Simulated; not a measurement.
# C on W(100): change of the work function, part 3 of 4

Aim: the work function of W(100) at several coverages of C (hollow site), and the dipole that each adsorbate carries.

Plane-wave DFT, PBE, built-in PAW.

So far, work function, upper face (eV): step 2 (the clean slab) 4.14; step 3 (46 atoms, coverage 0.111 ML, cell 3x3) 4.23.

### Step 4. Adsorbate added, k-mesh 6×6×1, coverage 0.25 ML

System of this step: W20C (C/W(100)). The cell holds 21 atoms: 20 W and 1 C. Cell: a = 6.320 Å, b = 6.320 Å, c = 25.242 Å, α = 90.0°, β = 90.0°, γ = 90.0°. Vacuum lies along c.

Another coverage, to see how the dipoles act on each other as their distance changes.

The input, input.yaml:

```yaml
crystal:
  lattice:
    - [6.32, 0.0, 0.0]
    - [0.0, 6.32, 0.0]
    - [0.0, 0.0, 25.2424532939]
  atoms:
    - { symbol: W, position: [0.0, 0.0, 0.3565422067] }
    - { symbol: W, position: [0.25, 0.25, 0.4191351718] }
    - { symbol: W, position: [0.0, 0.0, 0.4816951991] }
    - { symbol: W, position: [0.25, 0.25, 0.5468480328] }
    - { symbol: W, position: [0.0, 0.0, 0.6035152821] }
    - { symbol: W, position: [0.0, 0.5, 0.3565422067] }
    - { symbol: W, position: [0.25, 0.75, 0.4191351718] }
    - { symbol: W, position: [0.0, 0.5, 0.4816951991] }
    - { symbol: W, position: [0.25, 0.75, 0.5468480328] }
    - { symbol: W, position: [0.0, 0.5, 0.6035152821] }
    - { symbol: W, position: [0.5, 0.0, 0.3565422067] }
    - { symbol: W, position: [0.75, 0.25, 0.4191351718] }
    - { symbol: W, position: [0.5, 0.0, 0.4816951991] }
    - { symbol: W, position: [0.75, 0.25, 0.5468480328] }
    - { symbol: W, position: [0.5, 0.0, 0.6035152821] }
    - { symbol: W, position: [0.5, 0.5, 0.3565422067] }
    - { symbol: W, position: [0.75, 0.75, 0.4191351718] }
    - { symbol: W, position: [0.5, 0.5, 0.4816951991] }
    - { symbol: W, position: [0.75, 0.75, 0.5468480328] }
    - { symbol: W, position: [0.5, 0.5, 0.6035152821] }
    - { symbol: C, position: [0.25, 0.25, 0.6434577933] }
kpoints:
  mp_grid: { grid: [6, 6, 1] }
hamiltonian:
  xc: pbe
scf:
  occupations: { method: fermi_dirac, width: 0.1 }
  convergence: { dr2_threshold: 1.0e-08 }
efield:
  axis: 3
  dipole_correction: true
  ramp_position: 0.97
  ramp_width: 0.06
relax:
  f_tol: 0.02
  max_steps: 60
  constraints: [{ sites: [0, 1, 5, 6, 10, 11, 15, 16] }]
output:
  dos: { projected: true, e_range: [-8, 4] }
  write_potential: true
  write_density: true
  volumetric_format: npy
  elf: true
```

Launch:

```sh
> dft run input.yaml --threads 4 --pin off --max-ram 16384MiB --backend cpu --events-out ev --progress --plain --runs-dir out
```

Numbers of over 12 decimals in the logs are rounded to 6 here.

The log of the run:

```text
[...]
Crystal: 21 atoms, lattice volume = 1008.244 Å³
Basis set: ecut = 420 eV, 19737 PW (Γ), exchange–correlation on 90×90×360 points (8 copies of the dense FFT grid, shifted against one another)
Bands: 171, of which v1, the nominal top of the filled ones, is band 142 counted from 1 (141 counted from 0)
Symmetry: 8 space group operations
[...]
k-points: 10 of 36
[...]
SCF iter   1: F=—  HF=-207927.597167 eV  |F-HF|=—  |Δ(HF+E_count)|=         —  Δρ=6.12e-3  dr2=1.63e0  ethr=1.77e-3  p=-0.137 e·Å  D=-2.47e-2 V/Å  ΔV_dip=0.62 eV  dr2_dipole=2.61e-1  V_vac-E_F(+/−)=4.95/4.33 eV  ⟨swp⟩=9.7  Hψ=8694  notcnv=0
[...]
SCF iter  10: F=-207927.472757 eV  HF=-207927.472757 eV  |F-HF|=4.05e-9  |Δ(HF+E_count)|=   6.86e-8  Δρ=5.64e-7  dr2=8.40e-9  ethr=3.52e-12  p=-0.077 e·Å  D=-1.38e-2 V/Å  ΔV_dip=0.35 eV  dr2_dipole=2.73e-11  V_vac-E_F(+/−)=4.60/4.25 eV  ⟨swp⟩=12.5  Hψ=13281  notcnv=0
SCF 1 converged in 10 iterations: F = -207927.472757 eV  dr2 = 8.40e-9
[...]
relax step   1: F+E_penalty+E_count = -207927.47275677 eV  Δ(F+E_penalty+E_count) = +0.000e0 eV  max|allowed force component| = 3.499e0 eV/Å  Δτ_max = 0.0000 Å  (10 SCF iters, accepted)
[...]
SCF iter  11: F=-207928.529806 eV  HF=-207928.529806 eV  |F-HF|=1.37e-9  |Δ(HF+E_count)|=   1.00e-8  Δρ=2.95e-7  dr2=2.15e-9  ethr=3.52e-12  p=-0.035 e·Å  D=-6.28e-3 V/Å  ΔV_dip=0.16 eV  dr2_dipole=2.90e-11  V_vac-E_F(+/−)=4.39/4.24 eV  ⟨swp⟩=11.6  Hψ=12312  notcnv=0
SCF 2 converged in 11 iterations: F = -207928.529806 eV  dr2 = 2.15e-9
[...]
relax step   2: F+E_penalty+E_count = -207928.52980626 eV  Δ(F+E_penalty+E_count) = -1.057e0 eV  max|allowed force component| = 1.925e0 eV/Å  Δτ_max = 0.1950 Å  (11 SCF iters, accepted)
[...]
SCF iter  11: F=-207928.860986 eV  HF=-207928.860986 eV  |F-HF|=2.44e-9  |Δ(HF+E_count)|=   9.81e-9  Δρ=3.71e-7  dr2=3.80e-9  ethr=3.52e-12  p=-0.006 e·Å  D=-1.04e-3 V/Å  ΔV_dip=0.03 eV  dr2_dipole=3.46e-10  V_vac-E_F(+/−)=4.25/4.23 eV  ⟨swp⟩=9.3  Hψ=13415  notcnv=0
SCF 3 converged in 11 iterations: F = -207928.860986 eV  dr2 = 3.80e-9
relax step   3: F+E_penalty+E_count = -207928.86098599 eV  Δ(F+E_penalty+E_count) = -3.312e-1 eV  max|allowed force component| = 3.268e-1 eV/Å  Δτ_max = 0.1949 Å  (11 SCF iters, accepted)
[...]
relax step   4: F+E_penalty+E_count = -207928.87106524 eV  Δ(F+E_penalty+E_count) = -1.008e-2 eV  max|allowed force component| = 1.134e-1 eV/Å  Δτ_max = 0.0224 Å  (9 SCF iters, accepted)
[...]
relax step   5: F+E_penalty+E_count = -207928.87224684 eV  Δ(F+E_penalty+E_count) = -1.182e-3 eV  max|allowed force component| = 2.217e-2 eV/Å  Δτ_max = 0.0112 Å  (9 SCF iters, accepted)
SCF iter   1: F=—  HF=-207928.872859 eV  |F-HF|=—  |Δ(HF+E_count)|=         —  Δρ=1.73e-4  dr2=1.77e-3  ethr=9.85e-6  p=-0.008 e·Å  D=-1.37e-3 V/Å  ΔV_dip=0.03 eV  dr2_dipole=4.26e-4  V_vac-E_F(+/−)=4.27/4.23 eV  ⟨swp⟩=2.0  Hψ=2292  notcnv=0
[...]
SCF iter   7: F=-207928.872325 eV  HF=-207928.872325 eV  |F-HF|=1.66e-9  |Δ(HF+E_count)|=   1.05e-8  Δρ=2.80e-7  dr2=2.59e-9  ethr=3.52e-12  p=-0.008 e·Å  D=-1.35e-3 V/Å  ΔV_dip=0.03 eV  dr2_dipole=2.97e-10  V_vac-E_F(+/−)=4.27/4.23 eV  ⟨swp⟩=11.4  Hψ=12523  notcnv=0
SCF 6 converged in 7 iterations: F = -207928.872325 eV  dr2 = 2.59e-9
relax step   6: F+E_penalty+E_count = -207928.87232473 eV  Δ(F+E_penalty+E_count) = -7.790e-5 eV  max|allowed force component| = 2.464e-3 eV/Å  Δτ_max = 0.0027 Å  (7 SCF iters, accepted)
[...]
SCF converged after 7 iterations
Free energy (F): -207928.872325 eV
[...]
Internal energy: -207928.243712 eV  (E = F + TS)
E sigma→0 (E₀):  -207928.558018 eV
Entropy (-TS):   -0.628613 eV (-29.934 meV/atom)
Fermi energy:    4.358407 eV
Dipole field:    D = -0.001356 V/Å  (p = -0.007558 e·Å, saw-weighted, corrected)
Work function:   Φ+ = 4.2662 eV   Φ− = 4.2319 eV
[...]
--- Forces (eV/Å), atoms counted from 1 ---
  atom   1  W      0.06134088     0.06134088     1.34609525
  atom   2  W     -0.00000000     0.00000000    -1.47109443
  atom   3  W      0.00000798     0.00000798    -0.00043234
  atom   4  W     -0.00000000     0.00000000    -0.00043750
  atom   5  W      0.00050411     0.00050411     0.00190701
  atom   6  W      0.06134088    -0.06134088     1.34609525
  atom   7  W     -0.00000000    -0.00000000    -1.15963335
  atom   8  W      0.00000798    -0.00000798    -0.00043234
  atom   9  W      0.00000000     0.00000000    -0.00162862
  atom  10  W      0.00050411    -0.00050411     0.00190701
  atom  11  W     -0.06134088     0.06134088     1.34609525
  atom  12  W     -0.00000000     0.00000000    -1.15963335
  atom  13  W     -0.00000798     0.00000798    -0.00043234
  atom  14  W     -0.00000000     0.00000000    -0.00162862
  atom  15  W     -0.00050411     0.00050411     0.00190701
  atom  16  W     -0.06134088    -0.06134088     1.34609525
  atom  17  W     -0.00000000     0.00000000    -1.59267711
  atom  18  W     -0.00000798    -0.00000798    -0.00043234
  atom  19  W     -0.00000000    -0.00000000    -0.00104849
  atom  20  W     -0.00050411    -0.00050411     0.00190701
  atom  21  C     -0.00000000     0.00000000    -0.00246441
  max |Σ_I F_I| component: 3.38e-5 eV/Å
--- Band table (eV; the first three rows and the last of 10) ---
  k-point 0: bands = [... 138 lower, 4.1753, 4.2232, 4.4073, 4.4102, 4.4102, 4.5715, 4.8088, 4.8088, ... 25 higher]
  k-point 1: bands = [... 138 lower, 4.0893, 4.1873, 4.2367, 4.4086, 4.5653, 4.6749, 4.7975, 4.8740, ... 25 higher]
  k-point 2: bands = [... 138 lower, 3.9032, 4.1051, 4.4599, 4.4906, 4.5988, 4.6643, 4.6717, 4.6871, ... 25 higher]
  k-point 9: bands = [... 138 lower, 4.0056, 4.1435, 4.1479, 4.1479, 4.1494, 4.1612, 4.2807, 4.2807, ... 25 higher]
--- Relaxed structure (6 steps of the walk, 6 accepted, 0 SCFs on fresh bases) ---
  F+E_penalty+E_count = -207928.87232473 eV   max|allowed force component| = 2.464e-3 eV/Å
  atoms:
    - { symbol: W, position: [0.0, 0.0, 0.356542] }
    - { symbol: W, position: [0.250000, 0.250000, 0.419135] }
    - { symbol: W, position: [-0.00333694, -0.00333694, 0.482124] }
    - { symbol: W, position: [0.250000, 0.250000, 0.540522] }
    - { symbol: W, position: [0.014706, 0.014706, 0.605979] }
    - { symbol: W, position: [0.0, 0.500000, 0.356542] }
    - { symbol: W, position: [0.250000, 0.75, 0.419135] }
    - { symbol: W, position: [-0.00333694, 0.503337, 0.482124] }
    - { symbol: W, position: [0.250000, 0.75, 0.547644] }
    - { symbol: W, position: [0.014706, 0.485294, 0.605979] }
    - { symbol: W, position: [0.500000, 0.0, 0.356542] }
    - { symbol: W, position: [0.75, 0.250000, 0.419135] }
    - { symbol: W, position: [0.503337, -0.00333694, 0.482124] }
    - { symbol: W, position: [0.75, 0.250000, 0.547644] }
    - { symbol: W, position: [0.485294, 0.014706, 0.605979] }
    - { symbol: W, position: [0.500000, 0.500000, 0.356542] }
    - { symbol: W, position: [0.75, 0.75, 0.419135] }
    - { symbol: W, position: [0.503337, 0.503337, 0.482124] }
    - { symbol: W, position: [0.75, 0.75, 0.547562] }
    - { symbol: W, position: [0.485294, 0.485294, 0.605979] }
    - { symbol: C, position: [0.250000, 0.250000, 0.628413] }
```

Wall time 6.5 min (4 threads of Arm Neoverse V1, shared host); peak memory 4.1 GiB.

The steps of the relaxation:

```tsv
step	energy less that of the first step (eV)	largest force component (eV/Å)
1	0.0000	3.4992
2	-1.0570	1.9252
3	-1.3882	0.3268
4	-1.3983	0.1134
5	-1.3995	0.0222
6	-1.3996	0.0025
```

Forces are held to the 8 operations that the run works with; a distortion that breaks them can't arise in this run.

The atoms that moved most (Å):

```tsv
atom	dx	dy	dz	length
C21	0.000	0.000	-0.380	0.380
W4	0.000	0.000	-0.160	0.160
W20	-0.093	-0.093	0.062	0.145
W10	0.093	-0.093	0.062	0.145
W15	-0.093	0.093	0.062	0.145
W5	0.093	0.093	0.062	0.145
W8	-0.021	0.021	0.011	0.032
W13	0.021	-0.021	0.011	0.032
```

Final coordinates:

```cif
data_structure
_symmetry_space_group_name_H-M 'P 1'
_symmetry_Int_Tables_number 1
_cell_length_a 6.3200
_cell_length_b 6.3200
_cell_length_c 25.2425
_cell_angle_alpha 90.000
_cell_angle_beta 90.000
_cell_angle_gamma 90.000
_cell_volume 1008.24
loop_
_atom_site_label
_atom_site_type_symbol
_atom_site_fract_x
_atom_site_fract_y
_atom_site_fract_z
_atom_site_occupancy
W1 W 0.00000 0.00000 0.35654 1
W2 W 0.25000 0.25000 0.41914 1
W3 W 0.99666 0.99666 0.48212 1
W4 W 0.25000 0.25000 0.54052 1
W5 W 0.01471 0.01471 0.60598 1
W6 W 0.00000 0.50000 0.35654 1
W7 W 0.25000 0.75000 0.41914 1
W8 W 0.99666 0.50334 0.48212 1
W9 W 0.25000 0.75000 0.54764 1
W10 W 0.01471 0.48529 0.60598 1
W11 W 0.50000 0.00000 0.35654 1
W12 W 0.75000 0.25000 0.41914 1
W13 W 0.50334 0.99666 0.48212 1
W14 W 0.75000 0.25000 0.54764 1
W15 W 0.48529 0.01471 0.60598 1
W16 W 0.50000 0.50000 0.35654 1
W17 W 0.75000 0.75000 0.41914 1
W18 W 0.50334 0.50334 0.48212 1
W19 W 0.75000 0.75000 0.54756 1
W20 W 0.48529 0.48529 0.60598 1
C21 C 0.25000 0.25000 0.62841 1
```

Numbers from this step:

```yaml
energy_at_zero_smearing: -207928.5580 eV
work_function_upper_face: 4.266 eV
work_function_lower_face: 4.232 eV
dipole_along_the_normal: -0.007558 e·Å
step_between_the_vacuum_levels: 0.03424 eV
```

The density of states has structure finer than the step of the table below, so its rows give means over 0.5 eV, whole bins alone (the curve runs from -8 to 1.98 eV). Peaks (eV: height): -4.00: 39.4, -3.22: 44.8, -3.13: 54.1, -2.71: 50.4, -0.42: 40.3, 0.90: 50.5, 1.14: 39.5.

Density of states against energy, zero at the Fermi level; means over each step:

```tsv
energy (eV)	density of states (states/eV a cell)
-7.5	1.40
-7.0	1.72
-6.5	4.69
-6.0	7.54
-5.5	14.1
-5.0	14.6
-4.5	11.6
-4.0	22.8
-3.5	13.2
-3.0	30.3
-2.5	27.6
-2.0	23.3
-1.5	23.7
-1.0	13.9
-0.5	22.2
0.0	18.2
0.5	16.2
1.0	21.9
1.5	26.7
```

Projected DOS per atom over height of the atomic layer and energy from the Fermi level. Layers: W4 W4 W4 W4 W4 C from below.

Values in states/eV, 22 rows by 6 columns, each cell a mean:
```
1.53 1.24 1.14 1.24 1.35 0.14
1.82 1.01 1.27 0.95 1.47 0.16
1.14 0.50 0.77 0.41 1.00 0.15
1.47 0.48 0.68 0.39 1.16 0.25
1.90 0.38 0.47 0.31 1.23 0.17
2.12 0.68 0.38 0.68 1.29 0.30
0.93 0.51 0.34 0.53 0.93 0.20
1.17 0.86 0.91 0.94 1.17 0.42
1.28 1.03 1.28 1.06 1.17 0.42
1.44 1.23 1.24 1.05 1.10 0.39
1.20 1.50 1.26 1.44 1.27 0.64
0.58 1.31 1.28 1.63 1.23 1.03
0.53 0.95 0.71 0.83 0.58 0.57
1.26 1.41 1.02 0.86 0.65 0.32
0.38 0.65 0.91 0.65 0.38 0.39
0.29 0.76 1.09 0.81 0.52 0.91
0.27 0.68 0.85 0.81 0.63 1.28
0.15 0.35 0.46 0.54 0.34 0.48
0.13 0.23 0.20 0.28 0.18 0.19
0.07 0.16 0.19 0.18 0.08 0.06
0.03 0.08 0.12 0.08 0.03 0.02
0.03 0.09 0.13 0.08 0.02 0.02
```
Columns: height of the atomic layer (Å) from 9 to 15.9 (not evenly spaced); rows upwards: energy from the Fermi level (eV) from -7.96 to 1.95.

Valence density in the ca plane at fractional y = 0.250, with atoms of W and C within 0.2 Å of it. It is the smooth field of the valence electrons, not physical close to the nuclei.

Ten steps, logarithmic in the rise over the least value, from '0' (0.0 e/Å³) to '9' (4.9 e/Å³), each cell a mean:
```
12233444444444444444443321000000000000000000
12233445665444445665443221000000000000000000
11223468997444468997433211000000000000000000
11223479998543479998532211000000000000000000
11223479998543479998532211000000000000000000
11223468997444468997433211000000000000000000
12233445665444445665443221000000000000000000
12233444444444444444443321000000000000000000
12333444344444444444444332100000000000000000
12233444444444444444444432100000000000000000
11233457876444468875456653200000000000000000
11223479998544589996567764210000000000000000
11223479998544699997567775210000000000000000
11223479998544589996567764210000000000000000
11233457876444468875456653200000000000000000
12233444444444444444444432100000000000000000
12333444344444444444444332100000000000000000
```
Columns run along c (16.0 Å, from fractional 0.30 to 0.93 of the cell), rows up along a (6.3 Å). Atoms in or near the plane, at fractional coordinates: W at (0.42, 0.25), W at (0.54, 0.25), W at (0.42, 0.75), W at (0.55, 0.75), C at (0.63, 0.25).

Electrostatic potential energy in the ca plane at fractional y = 0.250, with atoms of W and C within 0.2 Å of it. With pseudopotentials it is smooth inside the atoms' cores, unlike the true potential.

Ten even steps from '0' (-58 eV) to '9' (9 eV), each cell a mean:
```
99999999889999998889999999999999999999999999
99999987568999986568999999999999999999999999
99999862125899862125899999999999999999999999
99999840002799840003799999999999999999999999
99999840002799840003799999999999999999999999
99999863125899862125899999999999999999999999
99999987668999987668999999999999999999999999
99999999889999999889999999999999999999999999
99999999999999999999999999999999999999999999
99999998788999987788999999999999999999999999
99999974346899863357888789999999999999999999
99999851003798730026873158999999999999999999
99999840002798610005860038999999999999999999
99999851003798730026873258999999999999999999
99999975346899864357888789999999999999999999
99999998788999988789999999999999999999999999
99999999999999999999999999999999999999999999
```
Columns run along c (16.0 Å, from fractional 0.30 to 0.93 of the cell; values clipped at the 3rd and 97th percentile), rows up along a (6.3 Å). Atoms in or near the plane, at fractional coordinates: W at (0.42, 0.25), W at (0.54, 0.25), W at (0.42, 0.75), W at (0.55, 0.75), C at (0.63, 0.25).

ELF in the ca plane at fractional y = 0.250, with atoms of W and C within 0.2 Å of it. It is the smooth field of the valence electrons, not physical close to the nuclei.

Values, 9 rows by 16 columns, each cell a mean:
```
0.36 0.44 0.33 0.28 0.45 0.38 0.25 0.46 0.41 0.24 0.06 0.01 0.00 0.00 0.00 0.00
0.30 0.39 0.44 0.51 0.32 0.37 0.54 0.33 0.38 0.22 0.07 0.01 0.00 0.00 0.00 0.00
0.29 0.36 0.45 0.48 0.29 0.37 0.49 0.31 0.37 0.21 0.08 0.01 0.00 0.00 0.00 0.00
0.34 0.44 0.33 0.30 0.44 0.35 0.30 0.44 0.41 0.24 0.06 0.01 0.00 0.00 0.00 0.00
0.38 0.42 0.39 0.34 0.45 0.44 0.32 0.41 0.43 0.30 0.05 0.00 0.00 0.00 0.00 0.00
0.32 0.43 0.36 0.39 0.42 0.36 0.39 0.41 0.71 0.56 0.09 0.00 0.00 0.00 0.00 0.00
0.29 0.33 0.44 0.44 0.27 0.43 0.43 0.43 0.37 0.66 0.13 0.00 0.00 0.00 0.00 0.00
0.31 0.42 0.40 0.47 0.38 0.39 0.48 0.42 0.71 0.60 0.10 0.00 0.00 0.00 0.00 0.00
0.37 0.43 0.37 0.31 0.46 0.41 0.29 0.39 0.48 0.34 0.06 0.00 0.00 0.00 0.00 0.00
```
Columns run along c (16.0 Å, from fractional 0.30 to 0.93 of the cell), rows up along a (6.3 Å). Atoms in or near the plane, at fractional coordinates: W at (0.42, 0.25), W at (0.54, 0.25), W at (0.42, 0.75), W at (0.55, 0.75), C at (0.63, 0.25).

The relaxation took 6 steps and lowered the energy by 1.4 eV; the largest force on the free atoms ends at 0.0025 eV/Å.

By hand: a sheet of dipoles makes a step −p/(ε₀A) in the electron's potential. With e/ε₀ = 180.95 V·Å, p = -0.007558 e·Å and A = 39.94 Å², that is −180.95 × (-0.007558) / 39.94 = +0.034 eV, and the two vacuum levels of the run differ by +0.034 eV.

The covered face has 4.27 eV, +0.13 eV against the clean one; the bare back face has moved by -0.02 eV, a measure of how thin the slab is.

### Step 5. Adsorbate added, k-mesh 6×6×1, coverage 0.5 ML

System of this step: W10C (C/W(100)). The cell holds 22 atoms: 20 W and 2 C. Cell: a = 6.320 Å, b = 6.320 Å, c = 25.242 Å, α = 90.0°, β = 90.0°, γ = 90.0°. Vacuum lies along c.

Another coverage, to see how the dipoles act on each other as their distance changes.

Changes to input.yaml since step 4:

```diff
@@ -27,2 +27,3 @@
     - { symbol: C, position: [0.25, 0.25, 0.6434577933] }
+    - { symbol: C, position: [0.75, 0.75, 0.6434577933] }
 kpoints:
```

The log of the run:

```text
[...]
Crystal: 22 atoms, lattice volume = 1008.244 Å³
Basis set: ecut = 420 eV, 19737 PW (Γ), exchange–correlation on 90×90×360 points (8 copies of the dense FFT grid, shifted against one another)
Bands: 173, of which v1, the nominal top of the filled ones, is band 144 counted from 1 (143 counted from 0)
Symmetry: 16 space group operations
[...]
- { symbol: W, position: [5.326352797062915e-19, 0.500000, 0.482382] }
[...]
- { symbol: W, position: [0.75, 0.75, 0.419135] }
    - { symbol: W, position: [0.500000, 0.500000, 0.482382] }
    - { symbol: W, position: [0.75, 0.75, 0.541777] }
    - { symbol: W, position: [0.500000, 0.500000, 0.608945] }
    - { symbol: C, position: [0.250000, 0.250000, 0.627910] }
    - { symbol: C, position: [0.75, 0.75, 0.627910] }
[key lines of the parts left out:]
SCF converged after 7 iterations
Free energy (F): -208181.573374 eV
Fermi energy:    4.450767 eV
Dipole field:    D = -0.001338 V/Å  (p = -0.007454 e·Å, saw-weighted, corrected)
Work function:   Φ+ = 4.2498 eV   Φ− = 4.2160 eV
```

Run time: 6 min. Hardware: 4 threads; peak memory 4.2 GiB; 23 min of CPU time.

The steps of the relaxation:

```tsv
step	energy less that of the first step (eV)	largest force component (eV/Å)
1	0.0000	3.8288
2	-2.3020	2.1743
3	-2.6609	1.5484
4	-2.7892	0.1304
5	-2.7905	0.0056
```

The run keeps the 16 symmetry operations that it works with, so distortions that break them were not tested.

The atoms that moved most (Å):

```tsv
atom	dx	dy	dz	length
C21	0.000	0.000	-0.392	0.392
C22	0.000	0.000	-0.392	0.392
W5	0.000	0.000	0.137	0.137
W10	0.000	0.000	0.137	0.137
W15	0.000	0.000	0.137	0.137
W20	0.000	0.000	0.137	0.137
W19	0.000	0.000	-0.128	0.128
W4	0.000	0.000	-0.128	0.128
```

The relaxed structure:

```cif
data_structure
_symmetry_space_group_name_H-M 'P 1'
_symmetry_Int_Tables_number 1
_cell_length_a 6.3200
_cell_length_b 6.3200
_cell_length_c 25.2425
_cell_angle_alpha 90.000
_cell_angle_beta 90.000
_cell_angle_gamma 90.000
_cell_volume 1008.24
loop_
_atom_site_label
_atom_site_type_symbol
_atom_site_fract_x
_atom_site_fract_y
_atom_site_fract_z
_atom_site_occupancy
W1 W 0.00000 0.00000 0.35654 1
W2 W 0.25000 0.25000 0.41914 1
W3 W 0.00000 0.00000 0.48238 1
W4 W 0.25000 0.25000 0.54178 1
W5 W 0.00000 0.00000 0.60895 1
W6 W 0.00000 0.50000 0.35654 1
W7 W 0.25000 0.75000 0.41914 1
W8 W 0.00000 0.50000 0.48238 1
W9 W 0.25000 0.75000 0.54865 1
W10 W 0.00000 0.50000 0.60895 1
W11 W 0.50000 0.00000 0.35654 1
W12 W 0.75000 0.25000 0.41914 1
W13 W 0.50000 0.00000 0.48238 1
W14 W 0.75000 0.25000 0.54865 1
W15 W 0.50000 0.00000 0.60895 1
W16 W 0.50000 0.50000 0.35654 1
W17 W 0.75000 0.75000 0.41914 1
W18 W 0.50000 0.50000 0.48238 1
W19 W 0.75000 0.75000 0.54178 1
W20 W 0.50000 0.50000 0.60895 1
C21 C 0.25000 0.25000 0.62791 1
C22 C 0.75000 0.75000 0.62791 1
```

(Part 3 of 4 ends here.)

[Logs are printed without paths, hosts, clocks, repeated set-up lines and the standing remarks that a program may print on its own settings, such as how far it seeks lower states.]

[Hosts, paths, dates, database ids (printed as entryN), source tags and the programs' standing remarks are cut or masked in the printed files.]

[Maps of the electrostatic potential energy from the program leave out the sawtooth potential of an applied field or a dipole correction, so their vacuum need not be flat; planar profiles and work functions include it.]

[The density of states shown here was stored with 400 of the rows of the run's finer table, so its peaks can read low, often by over a quarter, or be missed, and its means over a window can be off by a tenth or more.]
